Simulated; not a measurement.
**Lattice dynamics of KNaLi2S2 (built on the sites of a database entry of KLiS)**

Wanted: phonon frequencies of KNaLi2S2 (built on the sites of a database entry of KLiS) and what follows from them.

Calculated with an electronic-structure code; DFT PBEsol, scalar-relativistic, plane waves, PAW.

Report form: the programs' logs are mostly left out.

The structure was built from a prototype and need not be the compound's stable phase.

## Step 1: Set-up

Symmetry: P4mm, No. 99, tetragonal system. The conventional cell has a = 4.112 Å, b = 4.112 Å, c = 6.620 Å, α = 90.00°, β = 90.00°, γ = 90.00°. Nearest to Na lie 4 Li at 3.05 Å and 6 S at 3.08 to 3.49 Å. Nearest to K lie 4 Li at 3.05 Å and 6 S at 3.08 to 3.49 Å. Li has 4 S at 2.40 Å nearest. Nearest to S lie 4 Li at 2.40 Å and 4 K at 3.08 Å and 2 Na at 3.13 to 3.49 Å. Nearest to S lie 4 Li at 2.40 Å and 4 Na at 3.08 Å and 2 K at 3.13 to 3.49 Å. Farther neighbours and most contacts between anions are not listed.

## Step 2: Coarse relaxation

The start is far from rest, so a relaxation with loose tolerances brings it close first.

Input file input.yaml:

```yaml
crystal:
  lattice:
    - [4.11175, 0.0, 0.0]
    - [0.0, 4.11175, 0.0]
    - [0.0, 0.0, 6.61992]
  atoms:
    - { symbol: Na, position: [0.5, 0.0, 0.66023995] }
    - { symbol: K, position: [0.0, 0.5, 0.33976005] }
    - { symbol: Li, position: [0.5, 0.5, 0.0] }
    - { symbol: Li, position: [0.0, 0.0, 0.0] }
    - { symbol: S, position: [0.5, 0.0, 0.1872725] }
    - { symbol: S, position: [0.0, 0.5, 0.8127275] }
kpoints:
  mp_grid: { grid: [6, 6, 4] }
hamiltonian:
  xc: pbesol
scf:
  occupations: { method: gaussian, width: 0.1 }
output:
  forces: true
  stress: true
  eigenvalues: true
relax:
  adjacent_minimum: "off"
  f_tol: 0.05
  max_steps: 80
  cell: { stress_tol: 0.5 }
```

Command:

```sh
> dft run input.yaml --threads 8 --pin off --max-ram 14336MiB --backend cpu --events-out ev --progress --plain --runs-dir out
```

Run time: 4.6 s. Hardware: 8 threads of Intel Xeon Platinum 8488C (Sapphire Rapids), shared host; peak memory 0.57 GiB.

Relaxation path:

```
step  energy less that of the first step (eV)  largest force component (eV/Å)  pressure (GPa)  volume (Å³)
   1                                   0.0000                          0.6144            1.74       111.92
   2                                  -0.0611                          0.1302            0.80       113.48
   3                                  -0.0717                          0.0238            0.27       115.21
   4                                  -0.0735                          0.0403           -0.05       116.37
  5*                                  -0.0735                          0.0402           -0.05       116.37
```

Relaxation steps marked * repeat the geometry before them on a plane-wave basis chosen anew for their cell, so energy and pressure can jump there.

Forces are held to the 8 operations that the run works with; a distortion that breaks them can't arise in this run.

```csv
"conventional cell, symmetrised",before,after,change
a (Å),4.112,4.149,+0.9 %
b (Å),4.112,4.149,+0.9 %
c (Å),6.620,6.761,+2.1 %
volume (Å³/atom),18.65,19.40,+4.0 %
```

The atoms that moved most (Å, as changes of fractional coordinates times the final cell):

```csv
atom,dx,dy,dz,length
S6,0.000,0.000,-0.101,0.101
K2,0.000,0.000,0.063,0.063
Na1,0.000,0.000,0.040,0.040
S5,0.000,0.000,0.040,0.040
Li3,0.000,0.000,-0.021,0.021
Li4,0.000,0.000,-0.021,0.021
```

The relaxed structure:

```xyz
6
Lattice="4.1488 0.0000 0.0000 0.0000 4.1488 0.0000 0.0000 0.0000 6.7606" Properties=species:S:1:pos:R:3 pbc="T T T"
Na    2.0744    0.0000    4.5039
K     0.0000    2.0744    2.3597
Li    2.0744    2.0744   -0.0210
Li    0.0000    0.0000   -0.0210
S     2.0744    0.0000    1.3059
S     0.0000    2.0744    5.3937
```

This step gave:

| Quantity | Value |
| --- | --- |
| pressure | -0.05181 GPa |
| gap on the k-mesh | 2.718 eV |
| volume per atom | 19.40 Å³ |
| direct gap on mesh | 2.726 eV |

In this step the volume went from 18.65 to 19.40 Å³/atom.

## Step 3: Relaxation

Harmonic phonons are second derivatives at a point where the forces vanish, and they are wanted at zero stress, so atoms and cell are relaxed first.

Input file input.yaml:

```yaml
crystal:
  lattice:
    - [4.1488485537, 0.0, 0.0]
    - [0.0, 4.1488485537, 0.0]
    - [0.0, 0.0, 6.7606150529]
  atoms:
    - { symbol: Na, position: [0.5, 0.0, 0.6661981047] }
    - { symbol: K, position: [0.0, 0.5, 0.349032747] }
    - { symbol: Li, position: [0.5, 0.5, -0.003104193] }
    - { symbol: Li, position: [0.0, 0.0, -0.003104193] }
    - { symbol: S, position: [0.5, 0.0, 0.1931648288] }
    - { symbol: S, position: [0.0, 0.5, 0.7978127056] }
kpoints:
  mp_grid: { grid: [6, 6, 4] }
hamiltonian:
  xc: pbesol
scf:
  occupations: { method: gaussian, width: 0.02 }
output:
  forces: true
  stress: true
  eigenvalues: true
relax:
  adjacent_minimum: "off"
  f_tol: 0.005
  max_steps: 80
  cell: { stress_tol: 0.05 }
```

It took 5.1 s on 8 threads; peak memory 0.59 GiB.

Step by step:

```
step  energy less that of the first step (eV)  largest force component (eV/Å)  pressure (GPa)  volume (Å³)
   1                                   0.0000                          0.0402           -0.05       116.37
   2                                  -0.0006                          0.0246            0.02       116.09
   3                                  -0.0007                          0.0115            0.00       116.17
   4                                  -0.0009                          0.0099            0.00       116.23
   5                                  -0.0010                          0.0044            0.00       116.31
  6*                                  -0.0010                          0.0044            0.00       116.31
```

Relaxation steps marked * repeat the geometry before them on a plane-wave basis chosen anew for their cell, so energy and pressure can jump there.

Forces are held to the 8 operations that the run works with; a distortion that breaks them can't arise in this run.

```
conventional cell, symmetrised  before  after  change
                         a (Å)   4.149  4.137  -0.3 %
                         b (Å)   4.149  4.137  -0.3 %
                         c (Å)   6.761  6.797  +0.5 %
              volume (Å³/atom)   19.40  19.38  -0.1 %
```

The atoms that moved most (Å, as changes of fractional coordinates times the final cell):

```
atom     dx     dy      dz  length
 Na1  0.000  0.000   0.026   0.026
  S6  0.000  0.000  -0.015   0.015
  S5  0.000  0.000  -0.006   0.006
  K2  0.000  0.000  -0.006   0.006
```

The relaxed structure:

```xyz
6
Lattice="4.1367 0.0000 0.0000 0.0000 4.1367 0.0000 0.0000 0.0000 6.7969" Properties=species:S:1:pos:R:3 pbc="T T T"
Na    2.0683    0.0000    4.5542
K     0.0000    2.0683    2.3661
Li    2.0683    2.0683   -0.0206
Li    0.0000    0.0000   -0.0206
S     2.0683    0.0000    1.3066
S     0.0000    2.0683    5.4081
```

Numbers from this step:

- pressure: 0.003922 GPa
- gap on the k-mesh: 2.729 eV
- volume per atom: 19.38 Å³
- direct gap on mesh: 2.738 eV

In this step the volume went from 19.40 to 19.38 Å³/atom.

## Step 4: Tight relaxation

Phonons need a cell at rest on their own settings, so the relaxation is repeated with tight tolerances on forces and stress, using the mesh and the filling of the phonon run that follows.

Input file input.yaml:

```yaml
crystal:
  lattice:
    - [4.1366841839, 0.0, 0.0]
    - [0.0, 4.1366841839, 0.0]
    - [0.0, 0.0, 6.7968660181]
  atoms:
    - { symbol: Na, position: [0.5, 0.0, 0.670046824] }
    - { symbol: K, position: [0.0, 0.5, 0.3481136105] }
    - { symbol: Li, position: [0.5, 0.5, -0.0030319709] }
    - { symbol: Li, position: [0.0, 0.0, -0.0030319709] }
    - { symbol: S, position: [0.5, 0.0, 0.1922349608] }
    - { symbol: S, position: [0.0, 0.5, 0.7956685466] }
kpoints:
  mp_grid: { grid: [6, 6, 4] }
hamiltonian:
  xc: pbesol
scf:
  occupations: { method: fixed }
output:
  forces: true
  stress: true
  eigenvalues: true
relax:
  adjacent_minimum: "off"
  f_tol: 0.001
  max_steps: 60
  cell: { stress_tol: 0.01 }
```

Run time: 7.5 s. Hardware: 8 threads; peak memory 0.55 GiB.

Relaxation path:

```csv
step,energy less that of the first step (eV),largest force component (eV/Å),pressure (GPa),volume (Å³)
1,0.0000,0.0044,0.00,116.31
2,0.0000,0.0015,0.00,116.33
3,0.0000,0.0018,0.00,116.34
4,0.0000,0.0020,0.00,116.36
5,0.0000,0.0010,0.00,116.36
6*,0.0000,0.0010,0.00,116.36
7,0.0000,0.0002,0.00,116.36
8*,0.0000,0.0002,0.00,116.36
```

Relaxation steps marked * repeat the geometry before them on a plane-wave basis chosen anew for their cell, so energy and pressure can jump there.

Forces are held to the 8 operations that the run works with; a distortion that breaks them can't arise in this run.

```
conventional cell, symmetrised  before  after  change
                         a (Å)   4.137  4.135  -0.0 %
                         b (Å)   4.137  4.135  -0.0 %
                         c (Å)   6.797  6.805  +0.1 %
              volume (Å³/atom)   19.38  19.39  +0.0 %
```

The relaxed structure:

```cif
data_structure
_symmetry_space_group_name_H-M 'P 1'
_symmetry_Int_Tables_number 1
_cell_length_a 4.1352
_cell_length_b 4.1352
_cell_length_c 6.8049
_cell_angle_alpha 90.000
_cell_angle_beta 90.000
_cell_angle_gamma 90.000
_cell_volume 116.36
loop_
_atom_site_label
_atom_site_type_symbol
_atom_site_fract_x
_atom_site_fract_y
_atom_site_fract_z
_atom_site_occupancy
Na1 Na 0.50000 0.00000 0.67080 1
K2 K 0.00000 0.50000 0.34814 1
Li3 Li 0.50000 0.50000 0.99681 1
Li4 Li 0.00000 0.00000 0.99681 1
S5 S 0.50000 0.00000 0.19186 1
S6 S 0.00000 0.50000 0.79558 1
```

Numbers from this step:

| Item | Value |
| --- | --- |
| pressure | 7.75e-4 GPa |
| gap on the k-mesh | 2.725 eV |
| volume per atom | 19.39 Å³ |
| direct gap on mesh | 2.734 eV |

The largest force component left is 0.24 meV/Å and the pressure is 0.001 GPa, within the tolerances set. The cell now holds 19.39 Å³/atom.

## Step 5: Zone-centre response

The zone centre comes first: it holds the modes that light can see, as far as symmetry allows. The response to a homogeneous field gives the Born charges and the dielectric tensor.

Input file input.yaml:

```yaml
crystal:
  lattice:
    - [4.1352312813, 0.0, 0.0]
    - [0.0, 4.1352312813, 0.0]
    - [0.0, 0.0, 6.8048681843]
  atoms:
    - { symbol: Na, position: [0.5, 0.0, 0.6707989672] }
    - { symbol: K, position: [0.0, 0.5, 0.348135152] }
    - { symbol: Li, position: [0.5, 0.5, -0.0031851452] }
    - { symbol: Li, position: [0.0, 0.0, -0.0031851452] }
    - { symbol: S, position: [0.5, 0.0, 0.1918550951] }
    - { symbol: S, position: [0.0, 0.5, 0.7955810763] }
kpoints:
  mp_grid: { grid: [6, 6, 4] }
hamiltonian:
  xc: pbesol
scf:
  occupations: { method: fixed }
output:
  eigenvalues: true
phonons:
  method: dfpt
  dielectric: true
  rigid_motions: translations
```

Elapsed: 30 s, on 8 threads; peak memory 1.3 GiB; 3.3 min of CPU time.

This step gave:

```
sum-rule residual before enforcement                    : 1.86e-4 eV/Å²
miss of the charge sum rule                             : 0.01096 e
estimated error of the dielectric tensor                : 0.01432
estimated error of the Born charges                     : 0.02058 e
point group                                             : 4mm
highest optical mode at the zone centre (no LO-TO term) : 424.4 cm⁻¹
lowest optical zone-centre mode                         : 102.8 cm⁻¹
mean high-frequency dielectric constant                 : 3.900
largest Born charge (third of the trace)                : -2.012 e
mean static dielectric constant                         : 10.64
top of the zone-centre spectrum with the field          : 449.5 cm⁻¹
```

Without the LO-TO term. Patterns of degenerate modes are one choice out of their space. The modes at Γ (shares of kinetic energy by element, %):

```csv
mode,frequency (cm⁻¹),symmetry,Na %,K %,Li %,S %
1,0.0,acoustic,16,28,10,46
2,0.0,acoustic,16,28,10,46
3,0.0,acoustic,16,28,10,46
4,102.8,A1,73,1,0,26
5,117.0,E,81,12,1,6
6,117.0,E,81,12,1,6
7,131.8,E,2,43,4,51
8,131.8,E,2,43,4,51
9,178.2,A1,4,70,1,25
10,196.6,E,0,17,5,78
11,196.6,E,0,17,5,78
12,224.6,A1,5,0,0,94
13,322.0,E,0,0,84,16
14,322.0,E,0,0,84,16
15,328.6,B1,0,0,100,0
16,387.6,E,0,0,96,3
17,387.6,E,0,0,96,3
18,424.4,A1,2,1,89,8
```

Displacements in mode 4 (102.8 cm⁻¹), the largest set to 1:
```
Na1  0.00  0.00  1.00
K2   0.00  0.00 -0.08
Li3  0.00  0.00 -0.05
Li4  0.00  0.00 -0.05
S5   0.00  0.00 -0.50
S6   0.00  0.00 -0.10
```

Displacements in mode 9 (178.2 cm⁻¹), the largest set to 1:
```
Na1  0.00  0.00 -0.30
K2   0.00  0.00  1.00
Li3  0.00  0.00 -0.18
Li4  0.00  0.00 -0.18
S5   0.00  0.00 -0.53
S6   0.00  0.00 -0.40
```

Optical modes at the zone centre, without and with the macroscopic field of the longitudinal modes; each column is sorted by frequency, so a row need not hold one and the same mode. Modes with and without the field, by row:

```
rank among optical modes  no field (cm⁻¹)  q along (1, 0, 0) (cm⁻¹)  q along (0, 0, 1) (cm⁻¹)
                       1            102.8                     102.8                       117
                       2              117                       117                       117
                       3              117                     121.8                     131.8
                       4            131.8                     131.8                     131.8
                       5            131.8                     160.6                     139.7
                       6            178.2                     178.2                     196.6
                       7            196.6                     196.6                     196.6
                       8            196.6                     199.8                     206.2
                       9            224.6                     224.6                     239.1
                      10              322                       322                       322
                      11              322                     328.6                       322
                      12            328.6                       380                     328.6
                      13            387.6                     387.6                     387.6
                      14            387.6                     404.7                     387.6
                      15            424.4                     424.4                     449.5
```

Born charge (rows field, columns displacement) (e), principal values of the symmetric part by kind of site:

```csv
atom,atoms with these values,low,middle,high,mean
Na1,1,1.16,1.16,1.30,1.21
K2,1,1.01,1.01,1.11,1.05
Li3,2,0.65,0.91,0.99,0.85
S5,1,-1.98,-1.98,-1.86,-1.94
S6,1,-2.09,-2.09,-1.85,-2.01
```

In full for S6:

```
-2.09  0.00  0.00
 0.00 -2.09  0.00
 0.00  0.00 -1.85
```

High-frequency dielectric tensor:

```
3.91 0.00 0.00
0.00 3.91 0.00
0.00 0.00 3.87
```

Static dielectric tensor (ions relaxed, fixed cell):

```
 9.87  0.00  0.00
 0.00  9.87  0.00
 0.00  0.00 12.17
```

Transverse modes. Lines of the infrared spectrum (strongest = 100):

```
position (cm⁻¹)  label  relative intensity
            103     A1                  19
            117      E                  14
            132      E                  22
            178     A1                  10
            197      E                 2.9
            225     A1                 2.8
            322      E                 100
            329     B1                 0.0
            388      E                 3.4
            424     A1                  20
```

Before it was imposed, the acoustic sum rule was missed by 1.9e-4 eV/Å² and the charge sum rule by 0.011 e. Small misses are needed for a sound result but don't prove that mesh and cutoff are converged. The lowest optical mode is real, 103 cm⁻¹.

The log warns of the k mesh: “the force constants stand on the 6×6×4 k-mesh, whose period is 13.22 times the interband length at k = (0.0000, 0.0000, 0.0000), direct gap 2.734 eV, under 14: take them and everything formed from them as unconverged”.

## Step 6: Response at finite wavevector

The mesh has a single point along some directions, so zone-edge points there are not solved. Linear response on a 2×2×1 q mesh gives force constants as far as a supercell of that size would, and the tensors from the zone-centre run are typed in so that the long-range dipole term is interpolated apart.

input.yaml, the sections that differ from step 5:

```yaml
phonons:
  method: dfpt
  qmesh: [2, 2, 1]
  temperatures: { t_max: 1000, t_step: 50 }
  qpath:
    path:
      - [[0.0, 0.0, 0.0], [0.0, 0.5, 0.0], [0.5, 0.5, 0.0], [0.0, 0.0, 0.0], [0.0, 0.0, 0.5], [0.0, 0.5, 0.5], [0.5, 0.5, 0.5], [0.0, 0.0, 0.5]]
      - [[0.0, 0.5, 0.0], [0.0, 0.5, 0.5]]
      - [[0.5, 0.5, 0.0], [0.5, 0.5, 0.5]]
    npoints: 10
  non_analytic_term:
    high_frequency_dielectric_tensor: [[3.9144, 0.0, 0.0], [0.0, 3.9144, 0.0], [0.0, 0.0, 3.8698]]
    born_effective_charges:
      - { species: Na, tensor: [[1.1603, 0.0, 0.0], [0.0, 1.1603, 0.0], [0.0, 0.0, 1.2956]] }
      - { species: K, tensor: [[1.0117, 0.0, 0.0], [0.0, 1.0117, 0.0], [0.0, 0.0, 1.115]] }
      - { species: Li, tensor: [[0.9907, 0.0, 0.0], [0.0, 0.9068, 0.0], [0.0, 0.0, 0.6521]] }
      - { species: Li, tensor: [[0.9068, 0.0, 0.0], [0.0, 0.9907, 0.0], [0.0, 0.0, 0.6521]] }
      - { species: S, tensor: [[-1.9773, 0.0, 0.0], [0.0, -1.9773, 0.0], [0.0, 0.0, -1.8624]] }
      - { species: S, tensor: [[-2.0922, 0.0, 0.0], [0.0, -2.0922, 0.0], [0.0, 0.0, -1.8525]] }
    source: "zone-centre run at this cell"
# crystal, kpoints, hamiltonian, scf, output: as in step 5
```

Wall time 43 s (8 threads); peak memory 0.91 GiB; 5 min of CPU time.

Numbers from this step:

```
sum-rule residual before enforcement                          : 3.82e-5 eV/Å²
lowest mode on the q mesh (acoustic modes at Γ apart)         : 65.94 cm⁻¹
highest frequency at a solved wavevector (no LO-TO term at Γ) : 447.7 cm⁻¹
```

Frequencies (cm⁻¹) solved at each irreducible wavevector; negative means imaginary. Frequencies by wavevector, by row:

```
q in reciprocal lattice units  star  mode 1  mode 2  mode 3  mode 4  mode 16  mode 17  mode 18
                        0 0 0     1       0       0       0   102.8    387.6    387.6    424.4
                     0 -0.5 0     2    65.9   101.8   118.9   119.5    369.9    389.2    395.3
                  -0.5 -0.5 0     1      86    96.3    96.3   131.3      341    430.4    447.7
```

Symmetry leaves 3 wavevectors to solve. The lowest mode among them, the acoustic zeros apart, lies at q = (0, -0.5, 0) and is real, 65.9 cm⁻¹.

[end of part 1 of 2]

[Logs are printed without paths, hosts, clocks, repeated set-up lines and the standing remarks that a program may print on its own settings, such as how far it seeks lower states.]

[Hosts, paths, dates, database ids (printed as entryN), source tags and the programs' standing remarks are cut or masked in the printed files.]
